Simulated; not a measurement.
# IrS2 (1T sheet): Hubbard U and Hund's J by constrained RPA

Wanted: the parameters of a Hubbard-Kanamori model for IrS2 (1T sheet).

Program: an electronic-structure code. Level of theory: non-magnetic LDA, then constrained RPA, plane waves, PAW. Results are calculated unless marked as measured.

## 1. Set-up

The cell holds 3 atoms: 1 Ir and 2 S. Cell: a = 3.514 Å, b = 3.514 Å, c = 29.617 Å, α = 90.0°, β = 90.0°, γ = 120.0°. Vacuum lies along c.

The structure was relaxed with LDA. The structure was generated from a model, not taken from a measurement. The runs that relaxed it are not among those shown. The program's search for lower electronic states was switched off, so nothing shows that the state found is the lowest. Spin-orbit coupling is left out unless a step names it. The default PAW set here is soft_2. Its files were made with PBE. The Coulomb interaction is cut off across the vacuum.

## 2. LDA bands and orbital weights

This step: DFT, LDA, plane waves, PAW.

Contents of input.yaml:

```yaml
crystal:
  lattice:
    - [0.0, 2.48479422, 2.48479422]
    - [2.48479422, -2.48479422, 0.0]
    - [17.09949059, 17.09949059, -17.09949059]
  atoms:
    - { symbol: Ir, position: [0.0, 0.0, 0.3192165679] }
    - { symbol: S, position: [0.3333333333, 0.6666666667, 0.3586601896] }
    - { symbol: S, position: [0.6666666667, 0.3333333333, 0.2797729462] }
  periodic: [true, true, false]
kpoints:
  mp_grid: { grid: [12, 12, 1] }
  band_path:
    path:
      - [0.0, 0.0, 0.0]
      - [0.5, 0.0, 0.0]
      - [0.33333333, 0.33333333, 0.0]
      - [0.0, 0.0, 0.0]
    npoints: 10
hamiltonian:
  xc: lda
scf:
  occupations: { method: gaussian, width: 0.08 }
  n_extra_bands: 19
  max_iter: 150
  lower_state_search: "off"
output:
  eigenvalues: true
  forces: true
  stress: true
  fatbands: true
  write_density: true
  write_potential: true
  elf: true
  volumetric_format: npy
```

Run with:

```bash
$ dft run input.yaml --threads 4 --pin off --max-ram 14745MiB --backend cpu --events-out ev --progress --plain --runs-dir out
```

Numbers of over 12 decimals in the logs are rounded to 6 here.

The program printed:

```text
scf.n_extra_bands = 19 over 15 filled bands (N_el = 29.0): the run solves 34 bands
Engine: dft, aarch64-unknown-linux-gnu
Pseudopotentials: kind: paw
Pseudopotential: Ir, paw, valence charge 17, recommended cutoff 420 eV (normal), Ir.paw
Pseudopotential: S, paw, valence charge 6, recommended cutoff 420 eV (normal), S.paw
Functional definition: SPW92
  exchange = slater_x
  correlation = pw_c
Crystal: 3 atoms, lattice volume = 316.727 Å³
Basis set: ecut = 420 eV, 6153 PW (Γ)
Bands: 34, of which v1, the nominal top of the filled ones, is band 15 counted from 1 (14 counted from 0)
Symmetry: 12 space group operations
Space group: P-3m1 (ITA 164), of the structure as read, at distance tolerance 6.8e-5 Å
k-points: 19 of 144
Non-local potential: Ir, projectors of the file, l = 0: 3, l = 1: 2, l = 2: 2, l = 3: 1
Non-local potential: S, projectors of the file, l = 0: 2, l = 1: 2, l = 2: 2
PAW form: soft (Blöchl's): semilocal exchange-correlation on the pseudo side does not see the compensation charge
PAW frozen core: Ir, regenerated for the run's functional, and the local potential with it (the file was generated under x = pbe(κ = 0.804, μ = 0.219515), c = pbe(β = 0.066725))
PAW frozen core: S, regenerated for the run's functional, and the local potential with it (the file was generated under x = pbe(κ = 0.804, μ = 0.219515), c = pbe(β = 0.066725))
PAW one-centre angular grid: Ir, 590 points (default); XC on 64 Gauss nodes
PAW one-centre angular grid: S, 110 points (default); XC on 64 Gauss nodes
Initial density: superposition of atomic densities (neutral atoms: chi_scale 0, normalization atom), corrected by the library's trained network
Initial wavefunctions: pseudopotential atomic-orbital guess
Functional: x = slater, c = lda
SCF iter   1: F=—  HF=-13403.115126 eV  |F-HF|=—  |Δ(HF+E_count)|=         —  Δρ=2.81e-3  dr2=1.26e-2  ethr=1.77e-3  ⟨swp⟩=11.9  Hψ=5401  notcnv=0  defer=141
preconditioner: auto → LDOS  [insulator: Δε(μ)=0.114 eV  Ē_g=13.846 eV  σ=0.080 eV  W_gap=0.68  n_scr=16 (ndim 8)  ℏωp=9.6 eV  f_vac=0.792  D(μ)=2.20/eV (n_scr^D=10)  ε∞_Penn≈1.5  β→1.0]
SCF iter   2: F=—  HF=-13403.113687 eV  |F-HF|=—  |Δ(HF+E_count)|=   1.44e-3  Δρ=8.91e-4  dr2=2.76e-3  ethr=4.35e-5  ⟨swp⟩=3.2  Hψ=1381  notcnv=0  defer=243
SCF iter   3: F=—  HF=-13403.113031 eV  |F-HF|=—  |Δ(HF+E_count)|=   6.56e-4  Δρ=3.40e-4  dr2=3.48e-4  ethr=9.50e-6  ⟨swp⟩=3.7  Hψ=832  notcnv=0  defer=243
SCF iter   4: F=—  HF=-13403.113022 eV  |F-HF|=—  |Δ(HF+E_count)|=   8.25e-6  Δρ=9.55e-5  dr2=2.43e-5  ethr=1.20e-6  ⟨swp⟩=3.3  Hψ=850  notcnv=0  defer=243
SCF iter   5: F=—  HF=-13403.112994 eV  |F-HF|=—  |Δ(HF+E_count)|=   2.80e-5  Δρ=2.08e-5  dr2=2.03e-6  ethr=8.40e-8  ⟨swp⟩=2.9  Hψ=872  notcnv=0  defer=240
SCF iter   6: F=—  HF=-13403.112996 eV  |F-HF|=—  |Δ(HF+E_count)|=   1.87e-6  Δρ=6.05e-6  dr2=1.69e-7  ethr=6.99e-9  ⟨swp⟩=3.6  Hψ=929  notcnv=0  defer=239
SCF iter   7: F=-13403.112996 eV  HF=-13403.112996 eV  |F-HF|=7.20e-9  |Δ(HF+E_count)|=   3.68e-8  Δρ=9.90e-7  dr2=2.13e-9  ethr=3.45e-10  ⟨swp⟩=33.4  Hψ=8831  notcnv=0
SCF 1 converged in 7 iterations: F = -13403.112996 eV  dr2 = 2.13e-9
  greatest PAW one-centre occupation: 1.000 electrons in one spin orbital (limit 2), on the Ir atom at site 0 (counted from 0), in its partial waves of l = 0
NSCF: frozen V_eff on 31 k-points
WARN: The output density's exchange-correlation potential varies sharply where the density is thin. Do not read a vacuum level from v_tot or v_xc, or from such a field of the output density. On a cell that repeats whose density bears no net charge and no dipole along the vacuum's axis use v_es (v_loc + v_h of the components); under efield.dipole_correction with no amplitude use v_es + v_field, which holds any externa [...]
SCF converged after 7 iterations
Free energy (F): -13403.112996 eV
Harris-Foulkes:  -13403.112996 eV  (|F-HF|=7.20e-9)
Internal energy: -13403.105434 eV  (E = F + TS)
E sigma→0 (E₀):  -13403.109215 eV
Entropy (-TS):   -0.007562 eV (-2.521 meV/atom)
Fermi energy:    -5.982149 eV
--- Per-component energies (eV) ---
  E_band       = -759.424438
  E_kinetic    = 839.738101
  E_local      = -47254.988120  (includes V_loc(G=0)·N_el)
  E_nonlocal   = 139.309865
  E_hartree    = 23120.609616
  E_xc         = -458.648222
  E_vxc        = -475.008572  (∫ρ·V_xc dr)
  E_paw        = -10091.165826  (= ΣΔE_a)
  E_vpaw       = -249.691162  (= ΣTr[D̂ρ^β])
  E_aug_tail   = 0.000047  (compensation charges beyond the density's cutoff)
  E_ewald      = 20301.321107
  E_core_change = 0.717997  (= ΣΔE_core)
  E_smearing   = -0.007562  (= −TS)
  E_closure    = 0.000000  (closes the sum)
  Σ components = -13403.112996   (vs F -13403.112996, Δ=0.00e0)
--- Forces (eV/Å), atoms counted from 1 ---
  atom   1  Ir     0.00000000     0.00000000     0.00000000
  atom   2  S      0.00194120     0.00194120    -0.00194120
  atom   3  S     -0.00194120    -0.00194120     0.00194120
  max |Σ_I F_I| component: 4.55e-18 eV/Å
--- 2D stress c σ (N/m, compression-positive) ---
       -0.015253       0.007627      -0.007627
        0.007627      -0.015253      -0.007627
       -0.007627      -0.007627      -0.015253
  P = ½ c Tr σ = -0.0229 N/m
--- Band table (eV; the first three rows and the last of 19) ---
  k-point 0: bands = [... 11 lower, -7.1437, -6.6193, -6.6193, -6.2386, -2.0848, -2.0848, -0.8261 (-0.8263°), -0.7180 (-0.7183°), ... 15 higher]
  k-point 1: bands = [... 11 lower, -7.0923, -6.9503, -6.4718, -5.8743, -2.6357, -2.2469, -0.6357 (-0.6361°), -0.4764 (-0.4773°), ... 15 higher]
  k-point 2: bands = [... 11 lower, -7.5014, -6.5837, -6.2489, -5.6542, -3.4820, -2.5444, -0.1875 (-0.1883°), -0.0554 (-0.0571°), ... 15 higher]
  k-point 18: bands = [... 11 lower, -8.6225, -8.0492, -6.2057, -6.2057, -3.3307, -3.3307, 1.2523, 2.7958, ... 15 higher]
  ° read free of the cell's end (the report's vacuum.weakly_bound_levels)
  °? not known for the slab's own: over its row's bound_up_to_ev there, or no deeper under its free states than its continued_xc_part_ev in size
```

Run time: 7.3 s. Hardware: 4 threads of Arm Neoverse V2, shared host; peak memory 0.65 GiB; 27 s of CPU time.

Electronic bands along the path, in eV, zero at the Fermi level:

| point | band 12 | band 13 | band 14 | band 15 | band 16 | band 17 | band 18 | band 19 |
| --- | --- | --- | --- | --- | --- | --- | --- | --- |
| Γ | -1.16 | -0.64 | -0.64 | -0.26 | 3.90 | 3.90 | 5.16 | 5.26 |
| halfway | -1.75 | -0.52 | -0.29 | 0.20 | 2.20 | 3.30 | 5.91 | 6.49 |
| M | -1.77 | -1.59 | -1.49 | -1.22 | 3.58 | 3.64 | 5.70 | 6.28 |
| halfway | -2.24 | -1.77 | -0.86 | -0.36 | 2.81 | 3.28 | 6.43 | 7.40 |
| K | -2.64 | -2.07 | -0.22 | -0.22 | 2.65 | 2.65 | 7.23 | 8.78 |
| halfway | -1.59 | -0.90 | -0.10 | 0.12 | 2.46 | 2.65 | 6.65 | 6.68 |
| Γ | -1.16 | -0.64 | -0.64 | -0.26 | 3.90 | 3.90 | 5.16 | 5.26 |

Of the projections kept (Ir 5d, S 3p), the largest for each band there; the rest of the weight can lie on other orbitals:

| point | band 12 | band 13 | band 14 | band 15 | band 16 | band 17 | band 18 | band 19 |
| --- | --- | --- | --- | --- | --- | --- | --- | --- |
| Γ | S 3p 0.97 | S 3p 0.98 | S 3p 0.98 | Ir 5d 0.55 | S 3p 0.63 | S 3p 0.63 | S 3p 0.04 | - |
| M | S 3p 0.97 | Ir 5d 0.86 | Ir 5d 0.99 | Ir 5d 0.66 | S 3p 0.47 | S 3p 0.62 | S 3p 0.22 | S 3p 0.01 |
| K | S 3p 0.97 | Ir 5d 0.97 | Ir 5d 0.60 | Ir 5d 0.60 | S 3p 0.48 | S 3p 0.48 | S 3p 0.25 | Ir 5d 0.03 |
| Γ | S 3p 0.97 | S 3p 0.98 | S 3p 0.98 | Ir 5d 0.55 | S 3p 0.63 | S 3p 0.63 | S 3p 0.04 | - |

Valence density in the ca plane at fractional y = 0.333, with atoms of S within 0.2 Å of it. It is the smooth field of the valence electrons, not physical close to the nuclei.

Ten even steps from '0' (0.0 e/Å³) to '9' (1.1 e/Å³), each cell a mean:
```
00000000000000000013565322211000000000000000
00000000000000000148998421000000000000000000
00000000000000000169438520000000000000000000
00000000000000000159769521000000000000000000
00000000000000000025897421110000000000000000
00000000000000000012344333321000000000000000
00000000000000000000123555543100000000000000
00000000000000000000113566653100000000000000
00000000000000000001223444432100000000000000
```
Columns run along c (16.0 Å, from fractional 0.03 to 0.57 of the cell), rows up along a (3.5 Å). Atoms in or near the plane, at fractional coordinates: S at (0.28, 0.67).

ELF in the ca plane at fractional y = 0.333, with atoms of S within 0.2 Å of it. It is the smooth field of the valence electrons, not physical close to the nuclei.

Ten even steps from '0' (0.00) to '9' (0.94), each cell a mean:
```
00000000000000014678887422333210000000000000
00000000000000147899768621000000000000000000
00000000000001258998205630000000000000000000
00000000000000257999437630000000000000000000
00000000000000136899888521111100000000000000
00000000000000002456765323455421000000000000
00000000000000000011233333677653100000000000
00000000000000000000123333687753100000000000
00000000000000000134443223566542100000000000
```
Columns run along c (16.0 Å, from fractional 0.03 to 0.57 of the cell), rows up along a (3.5 Å). Atoms in or near the plane, at fractional coordinates: S at (0.28, 0.67).

## 3. Constrained RPA: Ir t2g + anion p, bands v9 to v1, 6×6×1 mesh, medium accuracy

Constrained RPA screens the interaction with every transition except those inside the target bands, which a later many-body model would treat itself.

This step: constrained RPA on LDA, plane waves, PAW.

input.yaml, the sections that differ from step 2:

```yaml
kpoints:
  mp_grid: { grid: [12, 12, 1] }
output:
  crpa:
    kmesh: [6, 6, 1]
    target_bands: [v9, v1]
    projections:
      - { species: Ir, l: d, shell: 5, orbitals: [dxz, dyz, dxy] }
      - { species: S, l: p, shell: 3 }
  local_orbitals:
    kmesh: [12, 12, 1]
    orbitals:
      - { species: Ir, l: d, shell: 5, orbitals: [dxz, dyz, dxy] }
      - { species: S, l: p, shell: 3 }
    window: { bands: [v9, v1] }
    seedname: lo
# crystal, hamiltonian, scf: as in step 2
```

The program printed:

```text
[...]
Crystal: 3 atoms, lattice volume = 316.727 Å³
Basis set: ecut = 420 eV, 6153 PW (Γ)
Bands: 34, of which v1, the nominal top of the filled ones, is band 15 counted from 1 (14 counted from 0)
Symmetry: 12 space group operations
[...]
k-points: 19 of 144
[...]
SCF iter   1: F=—  HF=-13403.115090 eV  |F-HF|=—  |Δ(HF+E_count)|=         —  Δρ=2.81e-3  dr2=1.26e-2  ethr=1.77e-3  ⟨swp⟩=11.9  Hψ=5401  notcnv=0  defer=141
[...]
SCF iter   7: F=-13403.112996 eV  HF=-13403.112996 eV  |F-HF|=7.36e-9  |Δ(HF+E_count)|=   3.61e-8  Δρ=9.81e-7  dr2=2.07e-9  ethr=3.45e-10  ⟨swp⟩=21.5  Hψ=6132  notcnv=0
SCF 1 converged in 7 iterations: F = -13403.112996 eV  dr2 = 2.07e-9
[...]
NSCF: frozen V_eff on 22 k-points
[...]
cRPA screening: q 1/36
cRPA screening: q 2/36
cRPA screening: q 6/36 (q-point 3)
cRPA screening: q 10/36 (q-point 4)
cRPA screening: q 12/36 (q-point 8)
cRPA screening: q 14/36 (q-point 9)
cRPA screening: q 18/36 (q-point 10)
cRPA screening: q 22/36 (q-point 11)
cRPA screening: q 26/36 (q-point 12)
cRPA screening: q 28/36 (q-point 15)
cRPA screening: q 30/36 (q-point 16)
cRPA screening: q 34/36 (q-point 17)
cRPA screening: q 36/36 (q-point 22)
SCF converged after 7 iterations
Free energy (F): -13403.112996 eV
[...]
Internal energy: -13403.105434 eV  (E = F + TS)
E sigma→0 (E₀):  -13403.109215 eV
Entropy (-TS):   -0.007562 eV (-2.521 meV/atom)
Fermi energy:    -5.982149 eV
[...]
--- Band table (eV; the first three rows and the last of 19) ---
  k-point 0: bands = [... 11 lower, -7.1437, -6.6193, -6.6193, -6.2386, -2.0848, -2.0848, -0.8261, -0.7180, ... 15 higher]
  k-point 1: bands = [... 11 lower, -7.0923, -6.9503, -6.4718, -5.8743, -2.6357, -2.2469, -0.6357, -0.4764, ... 15 higher]
  k-point 2: bands = [... 11 lower, -7.5014, -6.5837, -6.2489, -5.6542, -3.4820, -2.5444, -0.1875, -0.0554, ... 15 higher]
  k-point 18: bands = [... 11 lower, -8.6225, -8.0492, -6.2057, -6.2057, -3.3307, -3.3307, 1.2523, 2.7958, ... 15 higher]
  the weakly bound empty levels are not read free of the cell's end (no_gap_told)
--- cRPA (band scheme, projected local orbitals): target bands 7..15 (1-based), 9 Wannier function(s), 6×6×1 mesh, 30 bands' worth read of 35 solved, ecut_chi 136.0 eV, v(q+G=0) probe_charge, pair densities all_electron ---
  χ-basis size per q: N_G = 1104..1167
  window electrons = 17.0000, filled by tetrahedron_uncorrected; constrained ε̄⁻¹(q = 0, 0) head = 0.596354; min gauge Gram eig = 0.3099
  Kanamori averages over each shell's own Wannier functions (sites counted from 0, functions from 1):
  Each shell's averages of U are screened by what lies outside the whole window alone: parameters of one model of all the shells.
    Site 0, 5D, 3 of 5 d orbitals (Wannier functions 1, 2, 3; wannier90's mr 2, 3, 5):
      screened: U = 3.7544 eV, U' = 2.9036 eV, J = 0.4051 eV
      screened, to within: U = 6.8e-3 eV, U' = 6.8e-3 eV, J = 6.4e-4 eV
      bare: V = 14.1857 eV, V' = 12.9879 eV, J = 0.5795 eV
    Site 1, 3P, 3 of 3 p orbitals (Wannier functions 4, 5, 6; wannier90's mr 1, 2, 3):
      screened: U = 3.5849 eV, U' = 2.6996 eV, J = 0.3376 eV
      screened, to within: U = 7.1e-3 eV, U' = 7.1e-3 eV, J = 7.2e-4 eV
      bare: V = 11.3624 eV, V' = 9.6620 eV, J = 0.5851 eV
    Site 2, 3P, 3 of 3 p orbitals (Wannier functions 7, 8, 9; wannier90's mr 1, 2, 3):
      screened: U = 3.5849 eV, U' = 2.6996 eV, J = 0.3376 eV
      screened, to within: U = 7.1e-3 eV, U' = 7.1e-3 eV, J = 7.2e-4 eV
      bare: V = 11.3624 eV, V' = 9.6620 eV, J = 0.5851 eV
  Hermiticity witness max|P − P†| over intra, direct and exchange elements: 8.88e-15 eV (screened), 6.80e-17 eV (bare)
  Reality witness max|Im| over intra, direct and exchange elements: 5.52e-12 eV (screened), 1.21e-11 eV (bare)
```

The job ended after 4.2 min (4 threads; peak memory 1.8 GiB).

Numbers from this step:

```
U                                                 : 3.754 eV
U prime (inter-orbital)                           : 2.904 eV
J                                                 : 0.4051 eV
bare V                                            : 14.19 eV
bare J                                            : 0.5795 eV
stated bound on U                                 : 0.006782 eV
U over bare V                                     : 0.2647
electrons in the window                           : 17.00
head of the constrained inverse dielectric matrix : 0.5964
least eigenvalue of the projection's overlap      : 0.3099
target functions                                  : 9
bands in the sums                                 : 30
r.m.s. miss of the model bands                    : 6.97e-4 eV
width of the target bands                         : 7.292 eV
weight of the projected orbitals in the window    : 0.9381
```

On the Ir t2g shell, screening brings the on-site interaction from 14.2 eV down to U = 3.75 eV.

Kanamori averages over each shell's functions. Crpa shells, by row:

| site | element | shell | orbitals | U (eV) | U' (eV) | J (eV) | bare V (eV) | bare V' (eV) | bare J (eV) | bound on U (eV) |
| --- | --- | --- | --- | --- | --- | --- | --- | --- | --- | --- |
| 1 | Ir | 5D | 3 | 3.754 | 2.904 | 0.4051 | 14.19 | 12.99 | 0.5795 | 0.006782 |
| 2 | S | 3P | 3 | 3.585 | 2.7 | 0.3376 | 11.36 | 9.662 | 0.5851 | 0.007026 |
| 3 | S | 3P | 3 | 3.585 | 2.7 | 0.3376 | 11.36 | 9.662 | 0.5851 | 0.007026 |

Density-density elements U_iijj, eV. U matrix, by row:

| orbital | Ir1 dxz | Ir1 dyz | Ir1 dxy | S2 pz | S2 px | S2 py | S3 pz | S3 px | S3 py |
| --- | --- | --- | --- | --- | --- | --- | --- | --- | --- |
| Ir1 dxz | 3.754 | 2.904 | 2.904 | 1.639 | 2.166 | 1.59 | 2.166 | 1.639 | 1.59 |
| Ir1 dyz | 2.904 | 3.754 | 2.904 | 1.482 | 1.849 | 1.482 | 2.166 | 1.59 | 1.639 |
| Ir1 dxy | 2.904 | 2.904 | 3.754 | 1.59 | 2.166 | 1.639 | 1.849 | 1.482 | 1.482 |
| S2 pz | 1.639 | 1.482 | 1.59 | 3.585 | 2.7 | 2.7 | 1.464 | 1.58 | 1.365 |
| S2 px | 2.166 | 1.849 | 2.166 | 2.7 | 3.585 | 2.7 | 1.58 | 1.464 | 1.365 |
| S2 py | 1.59 | 1.482 | 1.639 | 2.7 | 2.7 | 3.585 | 1.365 | 1.365 | 1.266 |
| S3 pz | 2.166 | 2.166 | 1.849 | 1.464 | 1.58 | 1.365 | 3.585 | 2.7 | 2.7 |
| S3 px | 1.639 | 1.59 | 1.482 | 1.58 | 1.464 | 1.365 | 2.7 | 3.585 | 2.7 |
| S3 py | 1.59 | 1.639 | 1.482 | 1.365 | 1.365 | 1.266 | 2.7 | 2.7 | 3.585 |

Exchange elements U_ijji, eV. J matrix, by row:

| orbital | Ir1 dxz | Ir1 dyz | Ir1 dxy | S2 pz | S2 px | S2 py | S3 pz | S3 px | S3 py |
| --- | --- | --- | --- | --- | --- | --- | --- | --- | --- |
| Ir1 dxz | - | 0.405 | 0.405 | 0.038 | 0.181 | 0.009 | 0.181 | 0.038 | 0.009 |
| Ir1 dyz | 0.405 | - | 0.405 | 0.003 | 0.065 | 0.003 | 0.181 | 0.009 | 0.038 |
| Ir1 dxy | 0.405 | 0.405 | - | 0.009 | 0.181 | 0.038 | 0.065 | 0.003 | 0.003 |
| S2 pz | 0.038 | 0.003 | 0.009 | - | 0.338 | 0.338 | 0.01 | 0.032 | 0.004 |
| S2 px | 0.181 | 0.065 | 0.181 | 0.338 | - | 0.338 | 0.032 | 0.01 | 0.004 |
| S2 py | 0.009 | 0.003 | 0.038 | 0.338 | 0.338 | - | 0.004 | 0.004 | 0.001 |
| S3 pz | 0.181 | 0.181 | 0.065 | 0.01 | 0.032 | 0.004 | - | 0.338 | 0.338 |
| S3 px | 0.038 | 0.009 | 0.003 | 0.032 | 0.01 | 0.004 | 0.338 | - | 0.338 |
| S3 py | 0.009 | 0.038 | 0.003 | 0.004 | 0.004 | 0.001 | 0.338 | 0.338 | - |

Projected local orbitals of the target window. Electronic bands along the path, in eV, zero at the Fermi level; # counts the bands kept:

| point | #6 | #7 | #8 | #9 |
| --- | --- | --- | --- | --- |
| Γ | -1.16 | -0.64 | -0.64 | -0.26 |
| halfway | -1.75 | -0.52 | -0.29 | 0.20 |
| M | -1.77 | -1.59 | -1.49 | -1.22 |
| halfway | -2.24 | -1.77 | -0.86 | -0.36 |
| K | -2.64 | -2.07 | -0.22 | -0.22 |
| halfway | -1.59 | -0.90 | -0.10 | 0.12 |
| Γ | -1.16 | -0.64 | -0.64 | -0.26 |

The same for Kohn-Sham, solved directly:

```
point     #6     #7     #8     #9
    Γ  -1.16  -0.64  -0.64  -0.26
    M  -1.77  -1.59  -1.49  -1.22
    K  -2.64  -2.07  -0.22  -0.22
    Γ  -1.16  -0.64  -0.64  -0.26
```

The first set of electronic bands as a text plot (rows in eV):

```
    0.2 |   ********                         ****************
   -0.1 |***    **  **              *********       *******  ****
   -0.4 | **************          ** ****  **     **       *****
   -0.7 |***  **    ******      ** **        **       *******   *
   -1.0 |*****        ******  *****            ***  **       ****
   -1.3 |   ****        ********               *****     ****
   -1.7 |       ****        ********         ************
   -2.0 |           ********  ****  *********
   -2.3 |                         ***        **
   -2.6 |*****            *****      ********                ****
   -2.9 |   ******      **     *                           **
   -3.2 |     **  ******        ***                      **
   -3.5 |                          **********         ***
   -3.8 |       **                 ***       ************
   -4.1 |             *************               ****
   -4.4 |         ****      ****  **
   -4.7 |               ****        *
   -5.0 |         ******             *       ************
   -5.3 |     ****  ***************   **   **            ****
   -5.6 |*****  ****               ************************  ****
   -5.9 |*************                  ***    ***  *************
   -6.2 |             **              **   ****
   -6.5 |               **         ***
   -6.8 |                 *********
         Γ                   M           K                      Γ
```

Onsite levels, by row:

```csv
orbital,level less Fermi level (eV)
Ir1 dxz,-2.212
Ir1 dyz,-2.212
Ir1 dxy,-2.212
S2 pz,-3.487
S2 px,-3.487
S2 py,-3.487
S3 pz,-3.487
S3 px,-3.487
S3 py,-3.487
```

Largest distinct elements between sites. Hoppings, by row:

| from | to | cell | distance (Å) | t (eV) |
| --- | --- | --- | --- | --- |
| S2 py | S3 py | -1 1 0 | 4.682 | 1.245 |
| S3 pz | Ir1 dxz | 1 1 0 | 2.341 | 0.8266 |
| S3 py | S2 py | 0 -1 0 | 3.094 | 0.3967 |
| Ir1 dxy | Ir1 dxy | 0 -1 0 | 3.514 | -0.3248 |
| S2 px | Ir1 dxy | 0 0 0 | 2.341 | -0.2551 |
| S2 px | S2 px | 0 1 0 | 3.514 | 0.2084 |
| S2 px | S2 py | 0 1 0 | 3.514 | -0.204 |
| S3 py | Ir1 dxy | 1 -1 0 | 5.493 | -0.1831 |
| S3 pz | S2 py | -1 -1 0 | 4.682 | 0.1812 |
| S2 py | S3 px | -1 0 0 | 3.094 | 0.1646 |
| S3 px | S3 py | 0 1 0 | 3.514 | 0.0854 |
| S2 px | S3 px | -2 -2 0 | 7.679 | 0.085 |

(Continued in part 2 of 2.)

[Paths, hosts, dates, memory and timing lines, banners, echoed tables and standing remarks are left out of the program output.]

[Logs are printed without paths, hosts, clocks, repeated set-up lines and the standing remarks that a program may print on its own settings, such as how far it seeks lower states.]

[Runs of the session that timed out or met a known fault of the program may be left out.]

[Hosts, paths, dates, database ids (printed as entryN), source tags and the programs' standing remarks are cut or masked in the printed files.]
